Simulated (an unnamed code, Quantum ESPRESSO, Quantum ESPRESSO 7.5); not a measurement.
**Cl-GeGe-Cl chair, 1 layer in an electric field**

Aim: how Cl-GeGe-Cl chair, 1 layer screens a field along its normal, and what the field does to its bands.

Calculated with Quantum ESPRESSO 7.5; plane-wave DFT, RPBE, GBRV ultrasoft pseudopotentials made under PBE (geometry and cross-check by the unnamed code with PAW datasets; geometry under PBE).

### Step 1. Set-up

The cell holds 4 atoms: 2 Cl and 2 Ge. Its edges and angles: a = 3.960 Å, b = 3.960 Å, c = 22.240 Å, α = 90.0°, β = 90.0°, γ = 120.0°. Vacuum lies along c.

This sheet is a model structure: its symmetry is held, and its stability is not tested here.

### Step 2. Relaxation with the unnamed code

The geometry comes first, from a plane-wave PAW code, so that the later runs on this slab share one structure.

input.yaml reads:

```yaml
crystal:
  lattice:
    - [3.96, 0.0, 0.0]
    - [-1.98, 3.429460599, 0.0]
    - [0.0, 0.0, 22.24]
  atoms:
    - { symbol: Cl, position: [0.6666666667, 0.3333333333, 0.3821942446] }
    - { symbol: Ge, position: [0.6666666667, 0.3333333333, 0.4820143885] }
    - { symbol: Ge, position: [0.3333333333, 0.6666666667, 0.5179856115] }
    - { symbol: Cl, position: [0.3333333333, 0.6666666667, 0.6178057554] }
kpoints:
  mp_grid: { grid: [12, 12, 1] }
hamiltonian:
  xc: pbe
scf:
  occupations: { method: fermi_dirac, width: 0.05 }
  convergence: { dr2_threshold: 1.0e-08 }
efield:
  axis: 3
  dipole_correction: true
  ramp_position: 0.97
  ramp_width: 0.04
relax:
  f_tol: 0.01
  cell: { fix: [c, alpha, beta] }
output:
  write_potential: true
  write_density: true
  volumetric_format: npy
```

Started as:

```sh
$ dft run input.yaml --threads 4 --pin off --max-ram 8192MiB --backend cpu --events-out ev --progress --plain --runs-dir out
```

Numbers of over 12 decimals in the logs are rounded to 6 here.

Log:

```text
Warning: relax.cell: scf.convergence.dr2_threshold = 1e-8 eV is looser than the 4e-10 eV advised for a relaxation that steers and ends on the stress (1e-10 eV for each atom of the cell: 4). What an SCF threshold leaves in a stress goes as its square root, and in the free energy as the threshold itself, and one threshold admits the most on a small cell: [figures from the program's tests cut] Set scf.convergence.dr2_threshold to 4e-10 eV or tighter. The threshold is an SCF's pass mark: one that does not reach it within its budget of iterations ends unconverged, or closes short of it on a stop that the run arms, and scf.convergence.dr2_threshold's page says what that costs each kind of run
Engine: dft, aarch64-unknown-linux-gnu
Pseudopotentials: kind: paw
Pseudopotential: Cl, paw, valence charge 7, recommended cutoff 420 eV (normal), Cl.paw
Pseudopotential: Ge, paw, valence charge 14, recommended cutoff 420 eV (normal), Ge.paw
Functional definition: PBE
  parameter kappa = 0.804
  parameter beta = 0.066725
  exchange = pbe_x(kappa = kappa, mu = beta*pi^2/3)
  correlation = pbe_c(beta = beta)
Crystal: 4 atoms, lattice volume = 302.034 Å³
Basis set: ecut = 420 eV, 5955 PW (Γ), exchange–correlation on 54×54×300 points (8 copies of the dense FFT grid, shifted against one another)
Bands: 26, of which v1, the nominal top of the filled ones, is band 21 counted from 1 (20 counted from 0)
Symmetry: 6 space group operations
k-points: 19 of 144 (time reversal used)
Non-local potential: Cl, projectors of the file, l = 0: 2, l = 1: 2, l = 2: 2
Non-local potential: Ge, projectors of the file, l = 0: 2, l = 1: 2, l = 2: 3, l = 3: 1
PAW form: soft (Blöchl's): semilocal exchange-correlation on the pseudo side does not see the compensation charge
PAW one-centre angular grid: Cl, 110 points (default); XC on 64 Gauss nodes
PAW one-centre angular grid: Ge, 590 points (default); XC on 64 Gauss nodes
Initial density: superposition of atomic densities (neutral atoms: chi_scale 0, normalization atom), corrected by the library's trained network
Initial wavefunctions: pseudopotential atomic-orbital guess
Functional: x = pbe(κ = 0.804, μ = 0.219515), c = pbe(β = 0.066725)
SCF iter   1: F=—  HF=-10750.973597 eV  |F-HF|=—  |Δ(HF+E_count)|=         —  Δρ=1.47e-3  dr2=2.54e-2  ethr=1.77e-3  p=-0.000 e·Å  D=-1.50e-5 V/Å  ΔV_dip=0.00 eV  dr2_dipole=6.68e-10  V_vac-E_F(+/−)=5.76/5.76 eV  ⟨swp⟩=7.4  Hψ=2544  notcnv=0
efield: sawtooth ramp at fractional position 0.9700 (set: `efield.ramp_position`, or a place that a band, a saddle search or an elastic batch's reference lends), width 0.0400; the density the first Hamiltonian is built on has a dipole p = -0.000 e·Å; the dipole correction subtracts the counter field D = -1.50e-5 V/Å, which shifts the + side's vacuum level by +0.00 eV against the − side's; the planar-averaged density in the ramp window peaks in size at 8.7e-6 e/Å³
preconditioner: auto → Resta (q_TF=auto, 1.964 Å⁻¹)  ε∞=2.0  [insulator: Δε(μ)=0.947 eV  Ē_g=10.272 eV  σ=0.050 eV  W_gap=1.00  n_scr=42 (ndim 8)  ℏωp=10.0 eV  f_vac=0.637  D(μ)=0.00/eV (n_scr^D=0)  ε∞_Penn≈2.0  vacuum switching on, ρ_ref=7.7e-3 e/Å³]
SCF iter   2: F=—  HF=-10750.967760 eV  |F-HF|=—  |Δ(HF+E_count)|=   5.84e-3  Δρ=8.58e-4  dr2=2.61e-3  ethr=6.05e-5  p=-0.000 e·Å  D=-1.85e-5 V/Å  ΔV_dip=0.00 eV  dr2_dipole=1.21e-8  V_vac-E_F(+/−)=5.53/5.53 eV  ⟨swp⟩=3.4  Hψ=1131  notcnv=0  defer=10
SCF iter   3: F=—  HF=-10750.967046 eV  |F-HF|=—  |Δ(HF+E_count)|=   7.14e-4  Δρ=2.96e-4  dr2=5.12e-4  ethr=6.20e-6  p=0.000 e·Å  D=9.77e-6 V/Å  ΔV_dip=-0.00 eV  dr2_dipole=5.79e-9  V_vac-E_F(+/−)=5.54/5.54 eV  ⟨swp⟩=2.0  Hψ=883  notcnv=0  defer=10
SCF iter   4: F=—  HF=-10750.967007 eV  |F-HF|=—  |Δ(HF+E_count)|=   3.92e-5  Δρ=1.08e-4  dr2=5.59e-5  ethr=1.22e-6  p=-0.000 e·Å  D=-3.08e-5 V/Å  ΔV_dip=0.00 eV  dr2_dipole=4.22e-8  V_vac-E_F(+/−)=5.50/5.50 eV  ⟨swp⟩=2.0  Hψ=615  notcnv=0  defer=10
SCF iter   5: F=—  HF=-10750.966926 eV  |F-HF|=—  |Δ(HF+E_count)|=   8.14e-5  Δρ=2.38e-5  dr2=3.25e-6  ethr=1.33e-7  p=0.000 e·Å  D=7.70e-5 V/Å  ΔV_dip=-0.00 eV  dr2_dipole=2.75e-7  V_vac-E_F(+/−)=5.49/5.49 eV  ⟨swp⟩=2.0  Hψ=655  notcnv=0  defer=10
SCF iter   6: F=—  HF=-10750.966948 eV  |F-HF|=—  |Δ(HF+E_count)|=   2.28e-5  Δρ=1.29e-5  dr2=1.96e-6  ethr=7.74e-9  p=-0.000 e·Å  D=-1.11e-4 V/Å  ΔV_dip=0.00 eV  dr2_dipole=5.77e-7  V_vac-E_F(+/−)=5.49/5.49 eV  ⟨swp⟩=2.3  Hψ=879  notcnv=0  defer=10
SCF iter   7: F=—  HF=-10750.966948 eV  |F-HF|=—  |Δ(HF+E_count)|=   5.98e-8  Δρ=5.06e-6  dr2=1.83e-7  ethr=4.67e-9  p=0.000 e·Å  D=2.93e-5 V/Å  ΔV_dip=-0.00 eV  dr2_dipole=3.75e-8  V_vac-E_F(+/−)=5.49/5.49 eV  ⟨swp⟩=1.5  Hψ=501  notcnv=0  defer=10
SCF iter   8: F=—  HF=-10750.966948 eV  |F-HF|=—  |Δ(HF+E_count)|=   7.92e-8  Δρ=1.46e-6  dr2=1.25e-8  ethr=4.35e-10  p=0.000 e·Å  D=7.60e-6 V/Å  ΔV_dip=-0.00 eV  dr2_dipole=2.31e-9  V_vac-E_F(+/−)=5.49/5.49 eV  ⟨swp⟩=2.1  Hψ=647  notcnv=0  defer=10
SCF iter   9: F=-10750.966948 eV  HF=-10750.966948 eV  |F-HF|=1.56e-9  |Δ(HF+E_count)|=   1.72e-8  Δρ=4.43e-7  dr2=6.85e-10  ethr=2.38e-11  p=0.000 e·Å  D=8.68e-7 V/Å  ΔV_dip=-0.00 eV  dr2_dipole=3.98e-11  V_vac-E_F(+/−)=5.49/5.49 eV  ⟨swp⟩=8.0  Hψ=2873  notcnv=0
SCF 1 converged in 9 iterations: F = -10750.966948 eV  dr2 = 6.85e-10
  greatest PAW one-centre occupation: 0.998 electrons in one spin orbital (limit 2), on the Ge atom at site 1 (counted from 0), in its partial waves of l = 2
relax step   1: F+E_penalty+E_count = -10750.96694850 eV  Δ(F+E_penalty+E_count) = +0.000e0 eV  max|allowed force component| = 6.661e-1 eV/Å  Δτ_max = 0.0000 Å  P = +0.527 GPa  Ω = 302.034 Å³  fix = [c, alpha, beta]  reactions: c -1.675 GPa  (9 SCF iters, accepted)
Crystal: 4 atoms, lattice volume = 329.648 Å³
Basis set: ecut = 420 eV, 6351 PW (Γ), exchange–correlation on 54×54×300 points (8 copies of the dense FFT grid, shifted against one another)
Initial density: handed on by an earlier stage of this run
Initial wavefunctions: those handed on with the density
iter 1 solved again at ethr=2.19e-4 eV; its pass at ethr=3.10e-3 eV (dr2=9.19e-2 eV) is discarded
SCF iter   1: F=—  HF=-10751.161796 eV  |F-HF|=—  |Δ(HF+E_count)|=         —  Δρ=6.50e-3  dr2=9.27e-2  ethr=2.19e-4  p=0.000 e·Å  D=8.75e-7 V/Å  ΔV_dip=-0.00 eV  dr2_dipole=4.05e-11  V_vac-E_F(+/−)=6.01/6.01 eV  ⟨swp⟩=1.2  Hψ=3266  notcnv=0
[...]
relax step   4: F+E_penalty+E_count = -10751.18421117 eV  Δ(F+E_penalty+E_count) = -1.902e-2 eV  max|allowed force component| = 4.686e-2 eV/Å  Δτ_max = 0.0322 Å  P = -0.015 GPa  Ω = 343.293 Å³  energy of the carried Pulay correction = -1.227e-3 eV  fix = [c, alpha, beta]  reactions: c +0.003 GPa  (7 SCF iters, accepted)
[...]
relax step   5: F+E_penalty+E_count = -10751.18438885 eV  Δ(F+E_penalty+E_count) = -1.777e-4 eV  max|allowed force component| = 1.270e-3 eV/Å  Δτ_max = 0.0035 Å  P = -0.005 GPa  Ω = 342.986 Å³  energy of the carried Pulay correction = -1.218e-3 eV  fix = [c, alpha, beta]  reactions: c -0.008 GPa  (5 SCF iters, accepted)
Basis set: ecut = 420 eV, 6669 PW (Γ), exchange–correlation on 60×60×300 points (8 copies of the dense FFT grid, shifted against one another)
Initial wavefunctions: pseudopotential atomic-orbital guess (no wavefunctions were taken with the density)
iter 1 solved again at ethr=8.67e-7 eV; its pass at ethr=3.10e-3 eV (dr2=3.64e-4 eV) is discarded
SCF iter   1: F=—  HF=-10751.110753 eV  |F-HF|=—  |Δ(HF+E_count)|=         —  Δρ=1.12e-3  dr2=1.14e-4  ethr=8.67e-7  p=0.000 e·Å  D=1.61e-7 V/Å  ΔV_dip=-0.00 eV  dr2_dipole=8.52e-13  V_vac-E_F(+/−)=6.19/6.19 eV  ⟨swp⟩=3.0  Hψ=3676  notcnv=0
efield: sawtooth ramp at fractional position 0.9700 (set: `efield.ramp_position`, or a place that a band, a saddle search or an elastic batch's reference lends), width 0.0400; the density the first Hamiltonian is built on has a dipole p = 0.000 e·Å; the dipole correction subtracts the counter field D = 1.61e-7 V/Å, which shifts the + side's vacuum level by -0.00 eV against the − side's; the planar-averaged density in the ramp window peaks in size at 7.4e-6 e/Å³
preconditioner: auto → LDOS  [insulator: Δε(μ)=0.919 eV  Ē_g=10.126 eV  σ=0.050 eV  W_gap=0.71  n_scr=54 (ndim 8)  ℏωp=9.4 eV  f_vac=0.653  D(μ)=0.22/eV (n_scr^D=2)  ε∞_Penn≈1.9  β→1.0]
SCF iter   2: F=—  HF=-10751.187300 eV  |F-HF|=—  |Δ(HF+E_count)|=   7.65e-2  Δρ=7.42e-5  dr2=5.81e-5  ethr=2.70e-7  p=-0.000 e·Å  D=-6.18e-7 V/Å  ΔV_dip=0.00 eV  dr2_dipole=1.16e-11  V_vac-E_F(+/−)=6.20/6.20 eV  ⟨swp⟩=3.1  Hψ=1115  notcnv=0
SCF iter   3: F=—  HF=-10751.187144 eV  |F-HF|=—  |Δ(HF+E_count)|=   1.56e-4  Δρ=6.29e-5  dr2=2.28e-5  ethr=1.38e-7  p=0.000 e·Å  D=3.81e-7 V/Å  ΔV_dip=-0.00 eV  dr2_dipole=7.20e-12  V_vac-E_F(+/−)=6.19/6.19 eV  ⟨swp⟩=2.0  Hψ=915  notcnv=0
SCF iter   4: F=—  HF=-10751.187321 eV  |F-HF|=—  |Δ(HF+E_count)|=   1.77e-4  Δρ=1.35e-5  dr2=3.68e-7  ethr=5.44e-8  p=-0.000 e·Å  D=-1.46e-7 V/Å  ΔV_dip=0.00 eV  dr2_dipole=3.34e-13  V_vac-E_F(+/−)=6.19/6.19 eV  ⟨swp⟩=2.0  Hψ=650  notcnv=0
SCF iter   5: F=—  HF=-10751.187189 eV  |F-HF|=—  |Δ(HF+E_count)|=   1.32e-4  Δρ=5.36e-6  dr2=1.76e-7  ethr=8.76e-10  p=0.000 e·Å  D=2.06e-7 V/Å  ΔV_dip=-0.00 eV  dr2_dipole=1.88e-12  V_vac-E_F(+/−)=6.19/6.19 eV  ⟨swp⟩=2.0  Hψ=892  notcnv=0
SCF iter   6: F=-10751.187191 eV  HF=-10751.187190 eV  |F-HF|=2.98e-7  |Δ(HF+E_count)|=   1.75e-6  Δρ=9.93e-7  dr2=2.94e-9  ethr=2.38e-11  p=-0.000 e·Å  D=-1.14e-7 V/Å  ΔV_dip=0.00 eV  dr2_dipole=8.56e-14  V_vac-E_F(+/−)=6.19/6.19 eV  ⟨swp⟩=8.9  Hψ=3693  notcnv=0
SCF 6 converged in 6 iterations: F = -10751.187191 eV  dr2 = 2.94e-9
relax step   6: F+E_penalty+E_count = -10751.18719079 eV  Δ(F+E_penalty+E_count) = -2.802e-3 eV  max|allowed force component| = 1.841e-3 eV/Å  Δτ_max = 0.0000 Å  P = +0.011 GPa  Ω = 342.986 Å³  fix = [c, alpha, beta]  reactions: c -0.004 GPa  stress off target by 1.85e-2 GPa on what of the cell is left free  SCF on the basis re-selected at this cell (its energy is not comparable with the rows above)  (6 SCF iters)
basis re-selected at this cell: Δ(F+E_penalty+E_count) = -2.802e-3 eV, ΔP = +0.016 GPa vs the last step (what re-selecting the basis moved, of the pressure what is left beyond the Pulay correction that the steps carried, after the strain that the cell walked since its last selection, with what the two solves' SCF thresholds leave and, on support functions, any second-order correction that the steps lacked; it is no measure of the basis error at this ecutwfc). The dense FFT grid was sized anew with the basis: this SCF ran on 30×30×150 points, the steps before it on 27×27×150, so part of this shift can come from that change (see relax.cell in the input reference). [rest of the remark cut]
WARN: The output density's exchange-correlation potential varies sharply where the density is thin. Do not read a vacuum level from v_tot or v_xc, or from such a field of the output density. On a cell that repeats whose density bears no net charge and no dipole along the vacuum's axis use v_es (v_loc + v_h of the components); under efield.dipole_correction with no amplitude use v_es + v_field, which holds any externa [...]
SCF converged after 6 iterations
Free energy (F): -10751.187191 eV
Harris-Foulkes:  -10751.187190 eV  (|F-HF|=2.98e-7)
Internal energy: -10751.185211 eV  (E = F + TS)
E sigma→0 (E₀):  -10751.186201 eV
Entropy (-TS):   -0.001979 eV (-0.495 meV/atom)
Fermi energy:    -3.019872 eV
Dipole field:    D = 0.000000 V/Å  (p = 0.000000 e·Å, saw-weighted, corrected)
Work function:   Φ+ = 6.1890 eV   Φ− = 6.1890 eV
Levels:          The Fermi level and band energies are counted from a zero that moves with the ramp; work functions are not
--- Per-component energies (eV) ---
  E_band       = -747.511884
  E_kinetic    = 541.161681
  E_local      = -28304.610235  (includes V_loc(G=0)·N_el)
  E_nonlocal   = 893.421923
  E_hartree    = 13555.065297
  E_xc         = -363.078844
  E_vxc        = -369.997833  (∫ρ·V_xc dr)
  E_paw        = -5357.304184  (= ΣΔE_a)
  E_vpaw       = -617.619537  (= ΣTr[D̂ρ^β])
  E_aug_tail   = 0.000771  (compensation charges beyond the density's cutoff)
  E_efield     = 0.000000  (sawtooth field / dipole correction)
  E_vefield    = -0.000002  (∫n·V_field dr)
  E_ewald      = 8284.158380
  E_smearing   = -0.001979  (= −TS)
  E_closure    = 0.000000  (closes the sum)
  Σ components = -10751.187191   (vs F -10751.187191, Δ=0.00e0)
--- Forces (eV/Å), atoms counted from 1 ---
  atom   1  Cl    -0.00000000     0.00000000     0.00183445
  atom   2  Ge     0.00000000     0.00000000    -0.00070207
  atom   3  Ge     0.00000000    -0.00000000     0.00070873
  atom   4  Cl     0.00000000    -0.00000000    -0.00184139
  max |Σ_I F_I| component: 2.74e-7 eV/Å
--- Stress (GPa, compression-positive) ---
        0.018493       0.000000      -0.000000
        0.000000       0.018493      -0.000000
       -0.000000      -0.000000      -0.004009
  P = ⅓ Tr σ = 0.0110 GPa (0.110 kbar)
--- Band table (eV; the first three rows and the last of 19) ---
  k-point 0: bands = [... 17 lower, -5.2053, -5.2053, -3.1644, -3.0641, -3.0641, -0.9130, 0.6497, 0.6497, ... 1 higher]
  k-point 1: bands = [... 17 lower, -5.2502, -5.2136, -3.9767, -3.1590, -2.1450, -0.8483, 0.6050, 0.8878, ... 1 higher]
  k-point 2: bands = [... 17 lower, -5.3660, -5.2386, -4.5732, -3.3733, -1.4617, -0.6736, 0.8074, 1.5096, ... 1 higher]
  k-point 18: bands = [... 17 lower, -5.7575, -5.4073, -5.4073, -4.6611, 0.6955, 0.6955, 2.3735, 2.3735, ... 1 higher]
--- Relaxed structure (5 steps of the walk, 5 accepted, 1 SCFs on fresh bases) ---
  F+E_penalty+E_count = -10751.18719079 eV   max|allowed force component| = 1.841e-3 eV/Å   (the final SCF, on the basis selected at the relaxed cell)
  cell:  # Å, volume = 342.9857 Å³
    - [4.219931, 0.0, 0]
    - [-2.109965, 3.654567, 0]
    - [0, 0, 22.24]
  atoms:
    - { symbol: Cl, position: [0.666667, 0.333333, 0.386477] }
    - { symbol: Ge, position: [0.666667, 0.333333, 0.484742] }
    - { symbol: Ge, position: [0.333333, 0.666667, 0.515258] }
    - { symbol: Cl, position: [0.333333, 0.666667, 0.613523] }
```

The job ended after 20 s (4 threads of Arm Neoverse V1, shared host; peak memory 0.66 GiB).

Relaxation path:

| step | energy less that of the first step (eV) | largest force component (eV/Å) | pressure (GPa) | volume (Å³) |
| --- | --- | --- | --- | --- |
| 1 | 0.0000 | 0.6661 | 0.53 | 302.03 |
| 2 | -0.1724 | 0.4076 | 0.58 | 329.65 |
| 3 | -0.1982 | 0.3550 | -0.26 | 348.19 |
| 4 | -0.2173 | 0.0469 | -0.01 | 343.29 |
| 5 | -0.2174 | 0.0013 | 0.00 | 342.99 |
| 6* | -0.2202 | 0.0018 | 0.01 | 342.99 |

Relaxation steps marked * repeat the geometry before them on a plane-wave basis chosen anew for their cell, so energy and pressure can jump there.

| cell as run | before | after | change |
| --- | --- | --- | --- |
| a (Å) | 3.960 | 4.220 | +6.6 % |
| b (Å) | 3.960 | 4.220 | +6.6 % |

The atoms that moved most (Å, along periodic axes as changes of fractional coordinates times the final cell, across vacuum about the mean position):

| atom | dx | dy | dz | length |
| --- | --- | --- | --- | --- |
| Cl1 | 0.000 | 0.000 | 0.095 | 0.095 |
| Cl4 | 0.000 | 0.000 | -0.095 | 0.095 |
| Ge3 | 0.000 | 0.000 | -0.061 | 0.061 |
| Ge2 | 0.000 | 0.000 | 0.061 | 0.061 |

The relaxed structure:

```xyz
4
Lattice="4.2199 0.0000 0.0000 -2.1100 3.6546 0.0000 0.0000 0.0000 22.2400" Properties=species:S:1:pos:R:3
Cl    2.1100    1.2182    8.5953
Ge    2.1100    1.2182   10.7807
Ge    0.0000    2.4364   11.4593
Cl    0.0000    2.4364   13.6447
```

Read from the output:

| Item | Value |
| --- | --- |
| free energy | -10751.1872 eV |
| energy at zero smearing | -10751.1862 eV |
| smearing term TS | 0.001979 eV |
| Fermi energy | -3.020 eV |
| symmetry operations | 6 |
| work function of the upper face | 6.189 eV |
| work function of the lower face | 6.189 eV |
| dipole along the normal | 3.54e-7 e·Å |

(Continued in part 2 of 5.)

[Logs are printed without paths, hosts, clocks, repeated set-up lines and the standing remarks that a program may print on its own settings, such as how far it seeks lower states.]

[Hosts, paths, dates, database ids (printed as entryN), source tags and the programs' standing remarks are cut or masked in the printed files.]

[Maps of the electrostatic potential energy from the unnamed code leave out the sawtooth potential of an applied field or a dipole correction, so their vacuum need not be flat; planar profiles and work functions include it.]
